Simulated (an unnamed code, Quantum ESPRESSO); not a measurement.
# Gate doping of 1T-PbF2, 1 layer, part 2 of 8

Aim: where the induced charge goes and how the bands change when 1T-PbF2, 1 layer is doped by a gate.

Quantum ESPRESSO 7.5; plane-wave DFT, LDA, GBRV ultrasoft pseudopotentials; geometry by the unnamed code with PAW datasets.

So far: Set-up; Geometry from the unnamed code.

## Step 3: Self-consistent run: neutral sheet, no gate

The neutral sheet is the reference for densities and bands.

Level of this step: plane-wave DFT, LDA, GBRV ultrasoft pseudopotentials (Quantum ESPRESSO 7.5).

g0.in

```
&control
  prefix = 'g0'
  outdir = './out'
  pseudo_dir = './pseudo'
  calculation = 'scf'
  tprnfor = .true.
  tefield = .true.
  dipfield = .true.
/
&system
  ibrav = 0
  nat = 3
  ntyp = 2
  ecutwfc = 40
  ecutrho = 200
  occupations = 'smearing'
  smearing = 'fd'
  degauss = 0.004
  edir = 3
  emaxpos = 0.226121
  eopreg = 0.01
  eamp = 0.0
  nbnd = 20
/
&electrons
  conv_thr = 1e-07
  mixing_beta = 0.4
  electron_maxstep = 120
  mixing_mode = 'local-TF'
/
ATOMIC_SPECIES
  F   18.9984  f_lda_v1.4.uspp.F.UPF
  Pb  207.2000  pb_lda_v1.uspp.F.UPF
CELL_PARAMETERS angstrom
  3.98472797016254 -0.00000000000000 -0.00000000000000
  -1.99236398508127 3.45087564933116 -0.00000000000000
  -0.00000000000000 -0.00000000000000 24.35734462590000
ATOMIC_POSITIONS crystal
  F   0.666666666667 0.333333333333 0.459105251965
  Pb  0.000000000000 0.000000000000 0.500000074773
  F   0.333333333333 0.666666666667 0.540894673262
K_POINTS automatic
  12 12 1 0 0 0
```

Launch:

```console
$ OMP_NUM_THREADS=1 mpirun -n 4 pw.x -nk 4 -in g0.in > g0.out
```

The program printed:

```text
Program PWSCF v.7.5 starts
[citation notice left out]

     Parallel version (MPI & OpenMP), running on       4 processor cores
     Number of MPI processes:                 4
     Threads/MPI process:                     1

     MPI processes distributed on     1 nodes
[...]
Current dimensions of program PWSCF are:
     Max number of different atomic species (ntypx) = 10
     Max number of k-points (npk) =  40000
     Max angular momentum in pseudopotentials (lmaxx) =  4
     Presently no symmetry can be used with electric field

     K-points division:     npool     =       4
     Subspace diagonalization in iterative solution of the eigenvalue problem:
     a serial algorithm will be used

     G-vector sticks info
     --------------------
     sticks:   dense  smooth     PW     G-vecs:    dense   smooth      PW
     Sum         769     637    199               107727    77213   14031

     Using Slab Decomposition

     bravais-lattice index     =            0
     lattice parameter (alat)  =       7.5300  a.u.
     unit-cell volume          =    2260.2399 (a.u.)^3
     number of atoms/cell      =            3
     number of atomic types    =            2
     number of electrons       =        28.00
     number of Kohn-Sham states=           20
     kinetic-energy cutoff     =      40.0000  Ry
     charge density cutoff     =     200.0000  Ry
     scf convergence threshold =      1.0E-07
     mixing beta               =       0.4000
     number of iterations used =            8  local-TF  mixing
     Exchange-correlation= SLA  PZ   NOGX NOGC
                           (   1   1   0   0   0   0   0)

     celldm(1)=   7.530045  celldm(2)=   0.000000  celldm(3)=   0.000000
     celldm(4)=   0.000000  celldm(5)=   0.000000  celldm(6)=   0.000000

     crystal axes: (cart. coord. in units of alat)
               a(1) = (   1.000000  -0.000000  -0.000000 )
               a(2) = (  -0.500000   0.866025  -0.000000 )
               a(3) = (  -0.000000  -0.000000   6.112674 )

     reciprocal axes: (cart. coord. in units 2 pi/alat)
               b(1) = (  1.000000  0.577350  0.000000 )
               b(2) = (  0.000000  1.154701  0.000000 )
               b(3) = (  0.000000  0.000000  0.163595 )

     PseudoPot. # 1 for F  read from file:
     ./pseudo/f_lda_v1.4.uspp.F.UPF
     Pseudo is Ultrasoft, Zval =  7.0
     Generated by new atomic code, or converted to UPF format
     Using radial grid of  799 points,  4 beta functions with:
                l(1) =   0
                l(2) =   0
                l(3) =   1
                l(4) =   1
     Q(r) pseudized with  8 coefficients,  rinner =    0.950   0.950   0.950

     PseudoPot. # 2 for Pb read from file:
     ./pseudo/pb_lda_v1.uspp.F.UPF
     Pseudo is Ultrasoft + core correction, Zval = 14.0
     Generated by new atomic code, or converted to UPF format
     Using radial grid of  899 points,  6 beta functions with:
                l(1) =   0
                l(2) =   0
                l(3) =   1
                l(4) =   1
                l(5) =   2
                l(6) =   2
     Q(r) pseudized with  6 coefficients,  rinner =    1.000   1.000   1.000
                                                       1.000   1.000

     atomic species   valence    mass     pseudopotential
     F                 7.00    18.99840     F ( 1.00)
     Pb               14.00   207.20000     Pb( 1.00)

     No symmetry found

   Cartesian axes

     site n.     atom                  positions (alat units)
         1        F      tau(   1) = (   0.5000000   0.2886751   2.8063609  )
         2        Pb     tau(   2) = (   0.0000000   0.0000000   3.0563377  )
         3        F      tau(   3) = (  -0.0000000   0.5773503   3.3063130  )

     number of k points=    74  Fermi-Dirac smearing, width (Ry)=  0.0040
                       cart. coord. in units 2pi/alat
        k(    1) = (   0.0000000   0.0000000   0.0000000), wk =   0.0138889
        k(    2) = (   0.0000000   0.0962250   0.0000000), wk =   0.0277778
        k(    3) = (   0.0000000   0.1924501   0.0000000), wk =   0.0277778
        k(    4) = (   0.0000000   0.2886751   0.0000000), wk =   0.0277778
        k(    5) = (   0.0000000   0.3849002   0.0000000), wk =   0.0277778
        k(    6) = (   0.0000000   0.4811252   0.0000000), wk =   0.0277778
        k(    7) = (   0.0000000  -0.5773503   0.0000000), wk =   0.0138889
        k(    8) = (   0.0833333   0.0481125   0.0000000), wk =   0.0277778
        k(    9) = (   0.0833333   0.1443376   0.0000000), wk =   0.0277778
        k(   10) = (   0.0833333   0.2405626   0.0000000), wk =   0.0277778
[...]
k(   74) = (  -0.5000000  -0.8660254   0.0000000), wk =   0.0138889

     Dense  grid:   107727 G-vectors     FFT dimensions: (  36,  36, 216)

     Smooth grid:    77213 G-vectors     FFT dimensions: (  32,  32, 192)

     Check: negative core charge=   -0.000004

     Initial potential from superposition of free atoms

     starting charge      27.9982, renormalised to      28.0000

     negative rho (up, down):  1.870E-02 0.000E+00

     Adding external electric field

     Computed dipole along edir(3) :
        Dipole                0.0000 Ry au,          0.0000 Debye
        Dipole field          0.0000 Ry au,

        Potential amp.       -0.0000 Ry
        Total length         45.5684 bohr

     Starting wfcs are   17 randomized atomic wfcs +    3 random wfcs

     Self-consistent Calculation

     iteration #  1     ecut=    40.00 Ry     beta= 0.40
     Davidson diagonalization with overlap
     ethr =  1.00E-02,  avg # of iterations =  7.9

     negative rho (up, down):  1.636E-02 0.000E+00

     Adding external electric field

     Computed dipole along edir(3) :
        Dipole               -0.0295 Ry au,         -0.0751 Debye
        Dipole field         -0.0002 Ry au,

        Potential amp.        0.0150 Ry
        Total length         45.5684 bohr

     total energy              =    -261.31160114 Ry
     estimated scf accuracy    <       0.51539283 Ry

     iteration #  2     ecut=    40.00 Ry     beta= 0.40
[...]
negative rho (up, down):  1.452E-02 0.000E+00

[...]
total energy              =    -261.28172393 Ry
     estimated scf accuracy    <       0.00522206 Ry

     iteration #  5     ecut=    40.00 Ry     beta= 0.40
[...]
negative rho (up, down):  1.475E-02 0.000E+00

[...]
Dipole               -0.1622 Ry au,         -0.4123 Debye
[...]
total energy              =    -261.28272939 Ry
     estimated scf accuracy    <       0.00220878 Ry

     iteration #  6     ecut=    40.00 Ry     beta= 0.40
[...]
negative rho (up, down):  1.572E-02 0.000E+00

[...]
Dipole               -0.1566 Ry au,         -0.3981 Debye
[...]
total energy              =    -261.28298979 Ry
     estimated scf accuracy    <       0.00063034 Ry

     iteration #  7     ecut=    40.00 Ry     beta= 0.40
[...]
negative rho (up, down):  1.753E-02 0.000E+00

[...]
Dipole               -0.0912 Ry au,         -0.2318 Debye
[...]
total energy              =    -261.28294123 Ry
     estimated scf accuracy    <       0.00050604 Ry

     iteration #  8     ecut=    40.00 Ry     beta= 0.40
[...]
negative rho (up, down):  1.748E-02 0.000E+00

[...]
Dipole               -0.0232 Ry au,         -0.0590 Debye
[...]
total energy              =    -261.28294952 Ry
     estimated scf accuracy    <       0.00012340 Ry

     iteration #  9     ecut=    40.00 Ry     beta= 0.40
[...]
c_bands:  2 eigenvalues not converged
[...]
negative rho (up, down):  1.757E-02 0.000E+00

[...]
Dipole               -0.0141 Ry au,         -0.0358 Debye
[...]
total energy              =    -261.28296476 Ry
     estimated scf accuracy    <       0.00005331 Ry

     iteration # 10     ecut=    40.00 Ry     beta= 0.40
[...]
negative rho (up, down):  1.818E-02 0.000E+00

[...]
Dipole               -0.0029 Ry au,         -0.0074 Debye
[...]
total energy              =    -261.28295587 Ry
     estimated scf accuracy    <       0.00007833 Ry

     iteration # 11     ecut=    40.00 Ry     beta= 0.40
[...]
negative rho (up, down):  1.826E-02 0.000E+00

[...]
Dipole               -0.0022 Ry au,         -0.0055 Debye
[...]
total energy              =    -261.28296813 Ry
     estimated scf accuracy    <       0.00000478 Ry

     iteration # 12     ecut=    40.00 Ry     beta= 0.40
[...]
negative rho (up, down):  1.830E-02 0.000E+00

[...]
Dipole               -0.0015 Ry au,         -0.0037 Debye
[...]
total energy              =    -261.28297007 Ry
     estimated scf accuracy    <       0.00000264 Ry

     iteration # 13     ecut=    40.00 Ry     beta= 0.40
[...]
negative rho (up, down):  1.831E-02 0.000E+00

[...]
Dipole               -0.0009 Ry au,         -0.0024 Debye
[...]
total energy              =    -261.28297079 Ry
     estimated scf accuracy    <       0.00000094 Ry

     iteration # 14     ecut=    40.00 Ry     beta= 0.40
[...]
negative rho (up, down):  1.832E-02 0.000E+00

[...]
Dipole               -0.0004 Ry au,         -0.0011 Debye
[...]
total energy              =    -261.28297112 Ry
     estimated scf accuracy    <       0.00000046 Ry

     iteration # 15     ecut=    40.00 Ry     beta= 0.40
[...]
negative rho (up, down):  1.832E-02 0.000E+00

[...]
Dipole               -0.0003 Ry au,         -0.0008 Debye
[...]
End of self-consistent calculation

          k = 0.0000 0.0000 0.0000 (  9699 PWs)   bands (ev):

   -25.9266 -25.5628 -20.1698 -20.1360 -20.1360 -20.0889 -20.0889 -11.1853
    -7.7876  -7.7876  -7.6147  -7.6147  -7.2644  -6.8316  -2.0919   1.3859
     1.7326   1.7671   1.8771   1.8771

          k = 0.0000 0.0962 0.0000 (  9695 PWs)   bands (ev):

   -25.9156 -25.5714 -20.1687 -20.1350 -20.1232 -20.0868 -20.0843 -11.2449
    -7.8896  -7.8890  -7.5915  -7.5452  -7.2303  -6.7475  -1.9909   1.2558
     1.6728   1.8193   1.9135   1.9621

          k = 0.0000 0.1925 0.0000 (  9691 PWs)   bands (ev):

   -25.8852 -25.5950 -20.1663 -20.1344 -20.1090 -20.0695 -20.0601 -11.3977
    -8.1043  -8.0660  -7.5501  -7.4568  -7.1822  -6.5184  -1.7182   0.7208
     1.8597   2.0096   2.0778   2.2056

          k = 0.0000 0.2887 0.0000 (  9691 PWs)   bands (ev):

   -25.8424 -25.6275 -20.1647 -20.1360 -20.1100 -20.0466 -20.0019 -11.5872
    -8.3439  -8.2500  -7.5076  -7.3904  -7.1589  -6.2144  -1.3661   0.1977
     2.1335   2.2595   2.5024   2.6105

          k = 0.0000 0.3849 0.0000 (  9657 PWs)   bands (ev):

   -25.7966 -25.6620 -20.1657 -20.1388 -20.1115 -20.0223 -19.9409 -11.7596
    -8.5544  -8.4096  -7.4691  -7.3456  -7.1590  -5.9216  -1.1109  -0.0528
     2.2489   2.8130   3.0715   3.1791

          k = 0.0000 0.4811 0.0000 (  9649 PWs)   bands (ev):

   -25.7562 -25.6935 -20.1683 -20.1412 -20.1112 -20.0039 -19.8960 -11.8771
    -8.6975  -8.5178  -7.4401  -7.3199  -7.1700  -5.7145  -1.0797   0.0177
     2.3281   3.3895   3.6838   3.9174

[...]
the Fermi energy is    -3.7534 ev

!    total energy              =    -261.28297105 Ry
     estimated scf accuracy    <       0.00000010 Ry
     smearing contrib. (-TS)   =      -0.00000000 Ry
     internal energy E=F+TS    =    -261.28297105 Ry

     The total energy is F=E-TS. E is the sum of the following terms:
     one-electron contribution =   -1277.08773816 Ry
     hartree contribution      =     647.15632204 Ry
     xc contribution           =     -81.29556399 Ry
     ewald contribution        =     449.94400905 Ry
     electric field correction =       0.00000000 Ry

     convergence has been achieved in  15 iterations

     negative rho (up, down):  1.832E-02 0.000E+00

     Forces acting on atoms (cartesian axes, Ry/au):

     atom    1 type  1   force =     0.00000015   -0.00000001    0.01681822
     atom    2 type  2   force =    -0.00000038    0.00000025   -0.00015466
     atom    3 type  1   force =     0.00000023   -0.00000024   -0.01666356

     Total force =     0.023676     Total SCF correction =     0.001058

[...]
=------------------------------------------------------------------------------=
   JOB DONE.
=------------------------------------------------------------------------------=
[key lines of the parts left out:]
Dipole field         -0.0000 Ry au,
```

Read from the output:

- free energy: -3554.9359 eV
- Fermi energy: -3.753 eV
- dipole along the normal: -1.67e-4 e·Å
- valence top, on the run's zero: -5.477 eV
- conduction bottom, on the run's zero: -2.092 eV
- gap by band count: 3.385 eV

The run needed 15 iterations to bring the estimated error under 1e-07 Ry.

## Step 4: Density by pp.x

plot_num = 0 writes the valence density.

g0.rho.in

```
&inputpp
  prefix = 'g0'
  outdir = './out'
  filplot = 'g0.rho.dat'
  plot_num = 0
/
```

Launch:

```console
$ OMP_NUM_THREADS=1 mpirun -n 4 pp.x -in g0.rho.in > g0.rho.out
```

The program printed:

```text
[banner, memory and clock lines left out]
Program POST-PROC v.7.5 starts

          URL

     ./out/g0.save/

     IMPORTANT: XC functional enforced from input :
     Exchange-correlation= PZ
                           (   1   1   0   0   0   0   0)
     Any further DFT definition will be discarded
     Please, verify this is what you really want

     Check: negative core charge=   -0.000004

     negative rho (up, down):  1.832E-02 0.000E+00

     Adding external electric field

     Computed dipole along edir(3) :
        Dipole               -0.0003 Ry au,         -0.0008 Debye
        Dipole field         -0.0000 Ry au,

        Potential amp.        0.0002 Ry
        Total length         45.5684 bohr

     Calling punch_plot, plot_num =   0
     Writing data to file  g0.rho.dat
     Message from routine chdens:
     namelist plot not found or invalid, exiting
```

Read from the output:

```
electrons by integration : 28.00 e
```

The valence density, planar mean oscillates, so the rows of the table below give means over windows of 1 Å about each position, cut where the curve ends. Its maxima inside the range that stand out by 2 % of the span (Å: e/Å³): 11.3: 0.743, 12.0: 0.769, 12.4: 0.769, 13.1: 0.743. Its minima: 11.6: 0.649, 12.2: 0.745, 12.7: 0.649.

Mean over planes. Valence density, planar mean against z; means over each step:

z (Å), valence density, planar mean (e/Å³) and a bar:
```
        8      0.000 
        9      0.001 
       10      0.026 #
       11      0.503 #####################
       12      0.732 ##############################
       13      0.665 ###########################
       14      0.107 ####
       15      0.002 
       16      0.000
```

Valence density in the ca plane at fractional y = 0.000, with atoms of Pb within 0.2 Å of it. It is the smooth field of the valence electrons, not physical close to the nuclei.

Ten steps, logarithmic in the rise over the least value, from '0' (0.0 e/Å³) to '9' (4.7 e/Å³), each cell a mean:
```
00000000000000000001369999631000000000000000
00000000000000000001246887421000000000000000
00000000000000000001124554321000000000000000
00000000000000000001222222221000000000000000
00000000000000000001222222221000000000000000
00000000000000000001222222221000000000000000
00000000000000000001123333211000000000000000
00000000000000000000235675421000000000000000
00000000000000000001258998631000000000000000
00000000000000000001369889741000000000000000
```
Columns run along c (16.0 Å, from fractional 0.15 to 0.81 of the cell), rows up along a (4.0 Å). Atoms in or near the plane, at fractional coordinates: Pb at (0.50, 0.00).

## Step 5: Potential by pp.x

The neutral sheet's potential is written as the reference.

g0.pot.in

```
&inputpp
  prefix = 'g0'
  outdir = './out'
  filplot = 'g0.pot.dat'
  plot_num = 11
/
```

Launch:

```console
$ OMP_NUM_THREADS=1 mpirun -n 4 pp.x -in g0.pot.in > g0.pot.out
```

(Part 2 of 8 ends here.)

[Logs are printed without paths, hosts, clocks, repeated set-up lines and the standing remarks that a program may print on its own settings, such as how far it seeks lower states.]

[Hosts, paths, dates, database ids (printed as entryN), source tags and the programs' standing remarks are cut or masked in the printed files.]

[Maps of the electrostatic potential energy from the unnamed code leave out the sawtooth potential of an applied field or a dipole correction, so their vacuum need not be flat; planar profiles and work functions include it.]
